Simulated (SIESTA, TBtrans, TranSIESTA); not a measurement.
# Transport through H2 in line between two Co chains, part 2 of 3

Aim: the magnetoresistance of H2 in line between two Co chains. The current runs along the third cell vector; the first and last atoms are layers of the leads.

SIESTA 5.4.2, TranSIESTA 5.4.2 and TBtrans 5.4.2; LDA, numerical atomic orbitals (DZP), PseudoDojo norm-conserving files converted to PSML; Green functions with half-infinite leads (the session's first sound run).

So far. Step 2 (One principal layer of the lead): SIESTA lists orbital radii in bohr. The longest on the lead's atoms, 6.34 bohr, is 3.36 Å, so two such orbitals overlap up to 6.71 Å; the nearest atoms of layers two apart are 10.75 Å apart. The projectors of the pseudopotentials let the Hamiltonian reach a little farther than the overlap.

### 3. Self-consistent junction, 0 V, case parallel

This step: LDA, numerical atomic orbitals (DZP), PseudoDojo norm-conserving files converted to PSML; open system by non-equilibrium Green functions (TranSIESTA 5.4.2).

Now the junction itself. A periodic cycle gives a start, then the density is found from Green functions with open boundaries, summed on a complex contour that starts below the deepest valence shell.

Contents of DEV.fdf:

```
SystemLabel DEV
NumberOfAtoms 14
NumberOfSpecies 2
%block ChemicalSpeciesLabel
  1 27 Co
  2 1 H
%endblock ChemicalSpeciesLabel
LatticeConstant 1.0 Ang
%block LatticeVectors
  9.000000 0.000000 0.000000
  0.000000 9.000000 0.000000
  0.000000 0.000000 27.112400
%endblock LatticeVectors
AtomicCoordinatesFormat Ang
%block AtomicCoordinatesAndAtomicSpecies
  4.500000 4.500000 1.075000 1
  4.500000 4.500000 3.225000 1
  4.500000 4.500000 5.375000 1
  4.500000 4.500000 7.525000 1
  4.500000 4.500000 9.675000 1
  4.500000 4.500000 11.825000 1
  4.500000 4.500000 13.131200 2
  4.500000 4.500000 13.981200 2
  4.500000 4.500000 15.287400 1
  4.500000 4.500000 17.437400 1
  4.500000 4.500000 19.587400 1
  4.500000 4.500000 21.737400 1
  4.500000 4.500000 23.887400 1
  4.500000 4.500000 26.037400 1
%endblock AtomicCoordinatesAndAtomicSpecies
%block DM.InitSpin
  1 2.00
  2 2.00
  3 2.00
  4 2.00
  5 2.00
  6 2.00
  9 2.00
  10 2.00
  11 2.00
  12 2.00
  13 2.00
  14 2.00
%endblock DM.InitSpin
XC.Functional LDA
XC.Authors PW92
PAO.BasisSize DZP
PAO.EnergyShift 0.01 Ry
PAO.SplitNorm 0.15
Mesh.Cutoff 300 Ry
ElectronicTemperature 300 K
Spin polarized
MaxSCFIterations 200
SCF.MustConverge true
SCF.DM.Tolerance 0.002
SCF.H.Tolerance 0.03 eV
TS.SCF.DM.Tolerance 0.0001
TS.SCF.H.Tolerance 2.205e-04 Ry
SCF.Mixer.Method Pulay
SCF.Mixer.Weight 0.05
SCF.Mixer.History 10
WriteMullikenPop 1
%block kgrid.MonkhorstPack
  1 0 0 0.0
  0 1 0 0.0
  0 0 6 0.0
%endblock kgrid.MonkhorstPack
%block TS.Elecs
  Left
  Right
%endblock TS.Elecs
%block TS.Elec.Left
  HS ELEC.TSHS
  DM-init bulk
  chemical-potential Left
  semi-inf-direction -A3
  electrode-position 1
  bulk true
  Eta 0.0001 eV
  Out-of-core true
  tbt.Out-of-core false
%endblock TS.Elec.Left
%block TS.Elec.Right
  HS ELEC.TSHS
  DM-init bulk
  chemical-potential Right
  semi-inf-direction +A3
  electrode-position end -1
  bulk true
  Eta 0.0001 eV
  Out-of-core true
  tbt.Out-of-core false
%endblock TS.Elec.Right
%block TS.ChemPots
  Left
  Right
%endblock TS.ChemPots
%block TS.ChemPot.Left
  mu V/2
  contour.eq
    begin
      C-Left
      T-Left
    end
%endblock TS.ChemPot.Left
%block TS.Contour.C-Left
  part circle
  from -120.0 eV + V/2 to -10 kT + V/2
  points 40
  method g-legendre
%endblock TS.Contour.C-Left
%block TS.Contour.T-Left
  part tail
  from prev to inf
  points 10
  method g-fermi
%endblock TS.Contour.T-Left
%block TS.ChemPot.Right
  mu -V/2
  contour.eq
    begin
      C-Right
      T-Right
    end
%endblock TS.ChemPot.Right
%block TS.Contour.C-Right
  part circle
  from -120.0 eV - V/2 to -10 kT - V/2
  points 40
  method g-legendre
%endblock TS.Contour.C-Right
%block TS.Contour.T-Right
  part tail
  from prev to inf
  points 10
  method g-fermi
%endblock TS.Contour.T-Right
TS.Elecs.Neglect.Principal true
TS.Contours.Eq.Pole 2.5 eV
%block TS.Contours.nEq
  neq
%endblock TS.Contours.nEq
%block TS.Contour.nEq.neq
  part line
  from -|V|/2 - 5 kT to |V|/2 + 5 kT
  delta 0.02 eV
  method mid-rule
%endblock TS.Contour.nEq.neq
SaveElectrostaticPotential true
DM.UseSaveDM true
SolutionMethod transiesta
TS.Voltage 0 eV
TS.SCF.dQ.Converge false
TS.Contours.nEq.Eta 0.005 eV
```

Launch:

```console
> OMP_NUM_THREADS=1 mpirun -n 2 siesta DEV.fdf > parallel.scf0.out
```

The log of the run:

```text
[set-up: chosen lines alone; mixer, timer, moment and ruler lines and repeats of a warning are left out throughout]
                           *  WELCOME TO SIESTA  *
reinit: Reading from file DEV.fdf
reinit: System Label: DEV
Semicore shell(s) with  8 electrons included in the valence for Co
# WARNING: This information might be incomplete!
siesta: System type = chain
initatomlists: Number of atoms, orbitals, and projectors:     14   238   226
redata: Spin configuration                          = collinear
redata: Mesh Cutoff                                 =   300.0000 Ry
redata: Max. number of SCF Iter                     =      200
Total number of electrons:   206.000000
siesta: k-grid: Number of k-points = 4
ts: Voltage                                         =    0.0000 Volts
ts: Electronic temperature                          =  300.000000 K
ts: Solution method                                 =    BTD
ts:           >> Electrodes <<
ts: >> Left
ts:   Semi-infinite direction for electrode         = negative wrt. E3
ts:   Chemical shift                                =    0.000000 eV
ts:   Electronic temperature                        =  300.000000 K
ts:   Bulk H, S in electrode region                 =    T
ts: >> Right
ts:   Semi-infinite direction for electrode         = positive wrt. E3
ts:   Chemical shift                                =    0.000000 eV
ts:   Electronic temperature                        =  300.000000 K
ts:   Bulk H, S in electrode region                 =    T
ts:            >> Residual contour <<
ts:    Number of poles                              =   16
ts:          >> Equilibrium contour <<
 Left principal cell is perfect!
 Right principal cell is perfect!
Attempting to read DM, EDM from TSDE file... Failed...
Attempting to read DM from file... Failed...
transiesta: Initialization run using siesta
InitMesh: MESH = 96 x 96 x 288 = 2654208
InitMesh: Mesh cutoff (required, used) =   300.000   311.854 Ry
[...]
iscf     Eharris(eV)        E_KS(eV)     FreeEng(eV)     dDmax    Ef(eV) dHmax(eV)
   scf:    1   -49705.375582   -49802.420139   -49802.537092  0.775428 -2.028745 25.349478
   scf:    2   -49338.841909   -49700.571426   -49700.651451  0.682307 -2.305064 78.438595
   scf:    3   -49859.479383   -49815.996023   -49816.083264  0.483312 -2.479254 36.765029
   scf:    4   -49754.090505   -49809.749799   -49809.879301  0.736166 -2.577808 35.828917
   scf:    5   -49780.601702   -49824.202152   -49824.328576  0.733811 -3.056241 22.237612
   scf:    6   -49798.826605   -49829.714257   -49829.829792  0.615467 -3.464463 16.771597
   scf:    7   -49784.162648   -49840.662013   -49840.749463  0.539349 -3.585922 25.567880
   scf:    8   -49799.622623   -49825.419118   -49825.512206  0.309379 -3.635267 31.281617
   scf:    9   -49866.278117   -49852.286752   -49852.385817  0.244083 -3.691096 13.681676
   scf:   10   -49824.673282   -49846.074666   -49846.189246  0.392914 -3.771135 12.148005
   scf:   11   -49852.297975   -49850.854127   -49850.967708  0.174605 -3.759648 14.101061
   scf:   12   -49847.516418   -49850.931803   -49851.042467  0.154710 -3.719111  9.992980
   scf:   13   -49852.708674   -49854.750655   -49854.855849  0.232822 -3.706248  8.133483
   scf:   14   -49855.791769   -49855.885247   -49855.991136  0.121143 -3.708303  6.044091
   scf:   15   -49854.734585   -49856.360833   -49856.460426  0.166768 -3.688077  5.003506
   scf:   16   -49857.220047   -49856.943213   -49857.040291  0.068325 -3.663739  3.909990
   scf:   17   -49857.347127   -49857.163135   -49857.260735  0.025394 -3.663711  2.906107
   scf:   18   -49856.202762   -49857.174857   -49857.274357  0.115053 -3.663611  2.476266
   scf:   19   -49857.422165   -49857.418337   -49857.516936  0.056969 -3.663800  0.198116
   scf:   20   -49857.417877   -49857.418889   -49857.517347  0.005032 -3.663324  0.143270
   scf:   21   -49857.417903   -49857.418618   -49857.517133  0.003025 -3.664252  0.200222
   scf:   22   -49857.396362   -49857.413260   -49857.511458  0.007207 -3.664222  0.482777
   scf:   23   -49857.422004   -49857.419444   -49857.517772  0.003849 -3.666668  0.183644
   scf:   24   -49857.420879   -49857.420530   -49857.518900  0.003239 -3.668989  0.144914
[... further lines left out ...]
ts-q:    69.343    67.404     0.603    67.404     0.603 -0.458E-01  0.268E+02
ts-scf:    7   -60502.143032   -60502.401963   -60502.401963  0.008744 -3.669651  0.650457
ts-q:    69.407    67.404     0.605    67.404     0.606  0.221E-01  0.267E+02
ts-scf:    8   -60502.515111   -60502.509958   -60502.509958  0.042682 -3.669651  1.013932
ts-q:    69.388    67.404     0.605    67.404     0.606  0.270E-02  0.267E+02
ts-scf:    9   -60502.301349   -60502.449494   -60502.449494  0.045794 -3.669651  0.846587
ts-q:    69.353    67.404     0.606    67.404     0.605 -0.315E-01  0.268E+02
ts-scf:   10   -60502.219101   -60502.343163   -60502.343163  0.019847 -3.669651  0.274261
ts-q:    69.375    67.404     0.606    67.404     0.606 -0.967E-02  0.267E+02
ts-scf:   11   -60502.505458   -60502.424120   -60502.424120  0.004699 -3.669651  0.240148
ts-q:    69.370    67.404     0.606    67.404     0.606 -0.139E-01  0.267E+02
ts-scf:   12   -60502.395064   -60502.409950   -60502.409950  0.002316 -3.669651  0.135216
ts-q:    69.370    67.404     0.606    67.404     0.606 -0.149E-01  0.268E+02
ts-scf:   13   -60502.421991   -60502.416114   -60502.416114  0.002826 -3.669651  0.045484
ts-q:    69.368    67.404     0.606    67.404     0.606 -0.165E-01  0.268E+02
ts-scf:   14   -60502.422565   -60502.419479   -60502.419479  0.000971 -3.669651  0.051438
ts-q:    69.369    67.404     0.606    67.404     0.606 -0.161E-01  0.268E+02
ts-scf:   15   -60502.414173   -60502.416833   -60502.416833  0.001102 -3.669651  0.003229
ts-q:    69.369    67.404     0.606    67.404     0.606 -0.161E-01  0.268E+02
ts-scf:   16   -60502.418310   -60502.417571   -60502.417571  0.000041 -3.669651  0.003161
ts-q:    69.368    67.404     0.606    67.404     0.606 -0.162E-01  0.268E+02
ts-scf:   17   -60502.422546   -60502.420066   -60502.420066  0.000192 -3.669651  0.001360
ts-q:    69.368    67.404     0.606    67.404     0.606 -0.163E-01  0.268E+02
ts-scf:   18   -60502.420257   -60502.420165   -60502.420165  0.000050 -3.669651  0.001036
SCF Convergence by DM+H criterion
max |DM_out - DM_in|         :     0.0000502178
max |H_out - H_in|      (eV) :     0.0010360594
     Q(TS) - Q(dev)          :    -0.0162886826
SCF cycle converged after 18 iterations
[...]
siesta: E_KS(eV) =           -49857.9851
[...]
Max    6.110972    constrained
[...]
Max    6.110972    constrained
[...]
transiesta: Charge distribution, target =    206.00000
Total charge                  [Q]  :    116.36890     89.61481    205.98371
Device                        [D]  :     39.05814     30.31032
Left                          [E1] :    38.28839     29.11573
Left                 / device [C1] :     0.24448      0.36109
Right                         [E2] :    38.28839     29.11573
Right                / device [C2] :     0.24448      0.36109
Other                         [O]  :      0.24503      0.35086
Excess charge                [dQ]  : -1.62887E-02
[...]
siesta: Final energy (eV):
siesta:  Band Struct. =   -7360.300440
siesta:       Kinetic =   22388.013283
siesta:       Hartree =   40534.500541
siesta:         Edftu =       0.000000
siesta:       Eso     =       0.000000
siesta:    Ext. field =       0.000000
siesta:         Exch. =   -8478.703474
siesta:         Corr. =    -604.900286
siesta:     Bulk bias =       0.000000
siesta:   Exch.-corr. =   -9083.603760
siesta:  Ion-electron = -103955.570925
siesta:       Ion-ion =     258.675756
siesta:       Ekinion =       0.000000
siesta: D3 dispersion =       0.000000
siesta:         Total =  -49857.985104
ts:         E-dN  =       0.000000
ts:     Band Stru =   -2470.163372
ts:       Kinetic =    7496.406685
ts:      Ion-elec =  -99708.399387
ts:         Total =  -60502.420165
siesta:         Fermi =      -3.669651
siesta: Atomic forces (eV/Ang):
siesta:      1    0.000000   -0.000000   -0.009702
siesta:      2    0.000000    0.000000   -0.017575
siesta:      3    0.000000    0.000000    0.204153
siesta:      4   -0.000000   -0.000000    0.286241
siesta:      5    0.000000    0.000000   -0.360084
siesta:      6   -0.000000   -0.000000   -6.110972
siesta:      7    0.000000   -0.000000    1.908722
siesta:      8    0.000000    0.000000   -1.908721
siesta:      9    0.000000   -0.000000    6.110967
siesta:     10   -0.000000    0.000000    0.360082
siesta:     11    0.000000   -0.000000   -0.286241
siesta:     12    0.000000   -0.000000   -0.204151
siesta:     13    0.000000    0.000000    0.017576
siesta:     14   -0.000000    0.000000    0.009703
siesta: ----------------------------------------
siesta:    Tot    0.000000    0.000000   -0.000000
[...]
WARNING: BASIS_ENTHALPY and BASIS_HARRIS_ENTHALPY files are deprecated. They will be removed in future releases.
[...]
Mulliken Atomic Populations:
Atom #   charge [q] valence [e]      Sz [e]  Species
     1    -0.000000   17.000000    2.266707  Co
     2    -0.000000   17.000000    2.266707  Co
     3    -0.002322   17.002322    2.266890  Co
     4    -0.002520   17.002520    2.261136  Co
     5     0.043411   16.956589    2.271208  Co
     6     0.311589   16.688411    2.036314  Co
     7    -0.342013    1.342013    0.008081  H
     8    -0.342013    1.342013    0.008081  H
     9     0.311592   16.688408    2.036319  Co
    10     0.043408   16.956592    2.271205  Co
    11    -0.002520   17.002520    2.261136  Co
    12    -0.002322   17.002322    2.266890  Co
    13    -0.000000   17.000000    2.266707  Co
    14     0.000000   17.000000    2.266707  Co
-------------------------------------------
 Total     0.016289               26.754086
[...]
dhscf: Vacuum level (max, mean) =   -0.012141   -0.094616 eV
[...]
Job completed
Job completed
```

Run time: 42 s. Hardware: 2 MPI ranks of Arm Neoverse V2, shared host; peak memory 0.69 GiB.

This step gave:

| Property | Result |
| --- | --- |
| orbitals | 238 |
| excess charge of the open region | -0.0163 e |

Mulliken moment by atom:

```tsv
atom	Mulliken moment (μB)
Co1	2.27
Co2	2.27
Co3	2.27
Co4	2.26
Co5	2.27
Co6	2.04
H7	0.01
H8	0.01
Co9	2.04
Co10	2.27
Co11	2.26
Co12	2.27
Co13	2.27
Co14	2.27
```

The open region is not held to a fixed charge; it ends 0.016 electron under neutrality, which is small. The largest force on an atom between the electrode layers and over 3 Å from them is 6.1 eV/Å, so this geometry lies far from its minimum at this level.

### 4. T(E) at 0 V, case parallel

This step: LDA, numerical atomic orbitals (DZP), PseudoDojo norm-conserving files converted to PSML; open system by non-equilibrium Green functions (TBtrans 5.4.2).

With the Hamiltonian fixed, the transmission follows on an energy grid along the real axis; no further self-consistency is needed.

Contents of TBT.fdf:

```
TS.Voltage 0 eV
%block TBT.k
  1 0 0 0.0
  0 1 0 0.0
  0 0 1 0.0
%endblock TBT.k
%block TBT.Contour.line
  from -2.0125 eV to 2.0125 eV
  delta 0.025 eV
  method mid-rule
%endblock TBT.Contour.line
TBT.T.Bulk true
TBT.DOS.Gf true
TBT.T.Eig 3
TBT.Elecs.Eta 0.0001 eV
TBT.DOS.A true
TBT.Current.Orb true
%include DEV.fdf
```

Launch:

```console
> OMP_NUM_THREADS=1 mpirun -n 2 tbtrans TBT.fdf > parallel.tbt0.out
```

The log of the run:

```text
[set-up: chosen lines alone; mixer, timer, moment and ruler lines and repeats of a warning are left out throughout]
                           *  WELCOME TO TBtrans  *
reinit: Reading from file TBT.fdf
reinit: System Label: DEV
tbt: Number of transport k-points = 1
tbt: Electronic temperature (reference)             =  300.0000 K
tbt: No applied bias
tbt:           >> Electrodes <<
tbt: >> Left
tbt:   Chemical shift                               =    0.000000 eV
tbt:   Electronic temperature                       =  300.000000 K
tbt:   Electrode self-energy imaginary Eta          =  0.1000E-03 eV
tbt: >> Right
tbt:   Chemical shift                               =    0.000000 eV
tbt:   Electronic temperature                       =  300.000000 K
tbt:   Electrode self-energy imaginary Eta          =  0.1000E-03 eV
ts:              >> TBtrans contour <<
 Left principal cell is perfect!
 Right principal cell is perfect!
Region (6): [A]-device
  [ 5 -- 10 ]
  [ 1 -- 4 ]
  [ 5 -- 7 ]
  [ 11 -- 14 ]
  [ 8 -- 10 ]
Region (2): [TRI] device region
tbt: [memory] sum of electrode and sparse: 1.038 MB
tbt: Estimated file size of DEV.TBT_UP.nc: 3.562 MB
[...]
Currents (ensure entire Fermi function window):
Left -> Right, V [V] / I [A]:  0.00000     V /  0.00000     A
Left -> Right, V [V] / P [W]:  0.00000     V /  0.00000     W
[...]
tbt: Estimated file size of DEV.TBT_DN.nc: 3.562 MB
[...]
Currents (ensure entire Fermi function window):
Left -> Right, V [V] / I [A]:  0.00000     V /  0.00000     A
Left -> Right, V [V] / P [W]:  0.00000     V /  0.00000     W
```

Elapsed: 8 s, on 2 MPI ranks; peak memory 0.18 GiB.

Numbers from this step:

```yaml
transmission_of_spin_up: 0.7523
transmission_of_spin_down: 1.417
open_channels_spin_up: 0.9998
open_channels_spin_down: 5.992
conductance: 1.084 G₀
thermopower: -0.5570 μV/K
```

Each spin. The transmission by energy, zero at the Fermi level:

```tsv
energy (eV)	up	down
-2.000	1.25	0.996
-1.900	1.31	0.999
-1.800	1.36	1.000
-1.700	1.42	0.998
-1.600	1.46	1.09
-1.500	1.49	1.08
-1.450	1.49	1.05
-1.400	1.49	1.06
-1.300	1.46	1.11
-1.200	1.41	1.15
-1.100	1.33	1.17
-1.000	1.22	1.20
-0.900	1.09	1.24
-0.800	0.928	1.27
-0.700	0.667	1.30
-0.600	0.644	1.33
-0.500	0.655	1.35
-0.400	0.672	1.38
-0.300	0.693	1.40
-0.200	0.713	1.41
-0.100	0.733	1.42
-0.025	0.748	1.42
0.000	0.752	1.42
0.100	0.770	1.41
0.200	0.786	1.40
0.300	0.800	1.39
0.400	0.813	1.37
0.500	0.825	1.34
0.600	0.835	1.32
0.700	0.845	1.28
0.800	0.853	1.25
0.900	0.861	1.20
1.000	0.867	1.14
1.100	0.873	1.05
1.200	0.878	0.946
1.300	0.882	0.828
1.400	0.886	0.838
1.500	0.890	0.849
1.600	0.892	0.858
1.700	0.895	0.865
1.800	1.36	0.870
1.900	1.72	0.874
2.000	1.87	0.878
```

Mulliken DOS an atom, spin up over height of the atomic layer and energy from the Fermi level.

Values in states/eV, 22 rows by 6 columns, each cell a mean:
```
0.70 0.63 0.08 0.08 0.63 0.70
0.26 0.23 0.05 0.05 0.23 0.26
0.07 0.06 0.03 0.03 0.06 0.07
0.07 0.06 0.03 0.03 0.06 0.07
0.07 0.07 0.03 0.03 0.07 0.07
0.07 0.07 0.03 0.03 0.07 0.07
0.07 0.07 0.03 0.03 0.07 0.07
0.07 0.08 0.03 0.03 0.08 0.07
0.07 0.08 0.03 0.03 0.08 0.07
0.07 0.09 0.03 0.03 0.09 0.07
0.08 0.10 0.03 0.03 0.10 0.08
0.08 0.11 0.03 0.03 0.11 0.08
0.09 0.12 0.03 0.03 0.12 0.09
0.10 0.14 0.03 0.03 0.14 0.10
0.22 0.21 0.03 0.03 0.21 0.22
1.22 0.70 0.04 0.04 0.70 1.22
1.51 1.07 0.05 0.05 1.07 1.51
1.39 1.35 0.06 0.06 1.35 1.39
1.12 1.54 0.06 0.06 1.54 1.12
0.86 1.62 0.07 0.07 1.62 0.86
0.68 1.62 0.07 0.07 1.62 0.68
2.26 5.02 0.06 0.06 5.02 2.26
```
Columns: height of the atomic layer (Å) from 9.68 to 17.4 (not evenly spaced); rows upwards: energy from the Fermi level (eV) from -2 to 2.

Mulliken DOS an atom, spin down over height of the atomic layer and energy from the Fermi level.

Ten even steps from '_' (0.03 states/eV) to '@' (6.09 states/eV), each cell a mean:
```
____________
____________
____________
____________
____________
..________..
..________..
::..____..::
....____....
@@++____++@@
--@@____@@--
%%%%____%%%%
..::____::..
__::____::__
__::____::__
__::____::__
..::____::..
::::____::::
==::____::==
==..____..==
____________
____________
```
Columns: height of the atomic layer (Å) from 9.68 to 17.4 (not evenly spaced); rows upwards: energy from the Fermi level (eV) from -2 to 2.

Each spin. Table of open channels of the lead by energy, zero at the Fermi level:

```tsv
energy (eV)	up	down
-2.000	5.99	1.000
-1.900	4.00	1.000
-1.800	4.00	1.000
-1.700	4.00	1.000
-1.600	4.00	2.99
-1.500	4.00	3.00
-1.400	4.00	3.99
-1.300	4.00	4.00
-1.200	4.00	4.00
-1.100	4.00	4.00
-1.000	4.00	4.00
-0.900	4.00	4.00
-0.800	4.00	4.00
-0.700	2.99	4.00
-0.600	1.000	4.00
-0.500	1.000	4.00
-0.400	1.000	4.00
-0.300	1.000	4.00
-0.200	1.000	5.96
-0.100	1.000	5.99
0.000	1.000	5.99
0.100	1.000	5.99
0.200	1.000	5.99
0.300	1.000	5.98
0.400	1.000	4.00
0.500	1.000	4.00
0.600	1.000	4.00
0.700	1.000	4.00
0.800	1.000	4.00
0.900	1.000	4.00
1.000	1.000	4.00
1.100	1.000	4.00
1.200	1.000	3.00
1.300	1.000	2.99
1.400	1.000	1.000
1.500	1.000	1.000
1.600	1.000	1.000
1.700	1.000	1.000
1.800	3.00	1.000
1.900	3.00	1.000
2.000	3.00	1.000
```

Table of eigenchannel transmission by energy, zero at the Fermi level:

```tsv
energy (eV)	channel 1 up	channel 2 up	channel 3 up	channel 1 down	channel 2 down	channel 3 down
-2.000	0.981	0.129	0.129	0.996	3.0e-13	3.0e-13
-1.800	0.969	0.190	0.190	1.000	1.3e-11	1.3e-11
-1.600	0.975	0.234	0.234	0.992	0.0485	0.0485
-1.400	0.990	0.236	0.236	0.938	0.0555	0.0555
-1.200	0.999	0.192	0.192	0.985	0.0718	0.0718
-1.000	0.961	0.122	0.122	0.991	0.0954	0.0954
-0.800	0.835	0.0445	0.0445	0.994	0.123	0.123
-0.600	0.644	9.6e-10	9.6e-10	0.996	0.149	0.149
-0.400	0.672	4.6e-11	4.6e-11	0.999	0.170	0.170
-0.200	0.713	1.0e-11	1.0e-11	1.000	0.185	0.185
0.000	0.752	4.2e-12	4.2e-12	0.995	0.191	0.191
0.200	0.786	2.5e-12	2.5e-12	0.984	0.192	0.192
0.400	0.813	2.1e-12	2.1e-12	0.964	0.189	0.189
0.600	0.835	2.3e-12	2.3e-12	0.937	0.181	0.181
0.800	0.853	3.3e-12	3.3e-12	0.903	0.166	0.166
1.000	0.867	6.4e-12	6.4e-12	0.860	0.137	0.137
1.200	0.878	1.8e-11	1.8e-11	0.805	0.0707	0.0707
1.400	0.886	8.6e-11	8.6e-11	0.838	4.0e-9	4.0e-9
1.600	0.892	1.3e-9	1.3e-9	0.858	9.5e-10	9.5e-10
1.800	0.897	0.229	0.229	0.870	1.5e-9	1.5e-9
2.000	0.899	0.487	0.487	0.878	2.5e-8	2.5e-8
```

The conductance is 1.08 G0. The largest eigenchannels at the Fermi level pass 1.00, 0.75, 0.19 and 0.19. By hand: With G0 = 2e²/h = 77.48 µS, G = 1.08 × 77.48 µS = 84.0 µS, a resistance of 11.9 kΩ. Mott's formula S = −(π²k²T/3e) d ln T/dE has the factor 7.33 µV/K × eV at 300 K; T(−0.05 eV) = 2.160 and T(+0.05 eV) = 2.177 give a slope of 0.0759 per eV and S ≈ -0.556 µV/K, against -0.557 from the full integral.

(Part 2 of 3 ends here.)

[Logs are printed without paths, hosts, clocks, repeated set-up lines and the standing remarks that a program may print on its own settings, such as how far it seeks lower states.]

[Hosts, paths, dates, database ids (printed as entryN), source tags and the programs' standing remarks are cut or masked in the printed files.]

[The hand estimate by Mott's formula is printed only where it lies within 25 % of the full integral.]
